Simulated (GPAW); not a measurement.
# Pd chain with a Ti atom bridging one bond: current against bias, fitted and tested on a withheld row

System: Pd chain with a Ti atom bridging one bond, 16 Pd and 1 Ti in the cell. Cell as run: a = 9.000, b = 9.000, c = 40.200 Å, angles 90.0, 90.0, 90.0°, 17 atoms. From the study “Ballistic transport through a Pd chain with a Ti atom bridging one bond, from relaxation to T(E)”.

Method: GPAW LCAO, PAW setups; relaxation of the junction within the symmetry of its start, lead ends held; GPAW LCAO, PAW setups; Landauer transmission from Green's functions with principal layers (ASE), zero bias (GPAW 26.7.0). Settings shared by all rows: DZP basis, PBE, grid spacing 0.2 Å, smearing width 0.1 eV, energies (-2, 2, 0.025) eV, broadening 0.0001 eV, 1×1×2 SCF mesh, 9 k-points along the leads, period 12.5 Å, temperature 300 K. The leads kept an estimated spacing and the cell its length, so the junction may be under some tension or compression. The geometry comes from the orbital basis, which tends to overbind, and kept the symmetry of the start, so a structure of lower symmetry may lie lower. The run had no spin polarisation, so a magnetic state, which chains and small molecules with open shells often have, wasn't tested. The currents use the zero-bias T(E) throughout, which holds only while the bias is small against the distance to the nearest feature.

Current through one cell, from the zero-bias transmission. not self-consistent under bias; the bias window is split evenly.

The table, with one value held back:

```
bias (V)  current (μA)
     0.1           8.9
     0.2          17.4
     0.5          39.4
       1             ?
     1.5          97.9
       2         113.9
```

Q: Fit the rows given and predict the current at bias = 1 V.

**Law.** With a transmission fixed at zero bias and a window split evenly, the current is odd in the bias: the first term is the conductance and the next ones follow the change of the transmission across the window. In symbols, I = c1 V + c3 V³ + c5 V⁵, with current in μA.

**Fit.** Least squares on 5 rows gives c1 = 82.321, c3 = -9.2014 and c5 = 0.715.

```csv
bias (V),computed,fit,computed − fit
0.1,8.9,8.22,0.68
0.2,17.4,16.39,1.01
0.5,39.4,40.03,-0.63
1.5,97.9,97.86,0.04
2,113.9,113.91,-0.01
```

In this fit the linear term is a conductance of 1.06 G₀ (G₀ = 77.48 μS).

**Prediction.** At bias = 1 V the law predicts 73.83 μA. The computed value is 79.0 μA, 5.17 above the prediction (7.0 % of it). The row lies between fitted rows, so this is an interpolation. The miss is 8.4 times the rms residual of the fit, 0.61.

So the prediction fails: the law follows the fitted rows but not this one.

Run time: 6.5 min on 1 thread of Arm Neoverse V1, shared host (GPAW, transmission, PBE, LCAO, TiPd16, 17 atoms, k-mesh 1×1×2, basis dzp, transverse mesh 1×1).

[Logs are printed without paths, hosts, clocks, repeated set-up lines and the standing remarks that a program may print on its own settings, such as how far it seeks lower states.]

[Hosts, paths, dates, database ids (printed as entryN), source tags and the programs' standing remarks are cut or masked in the printed files.]
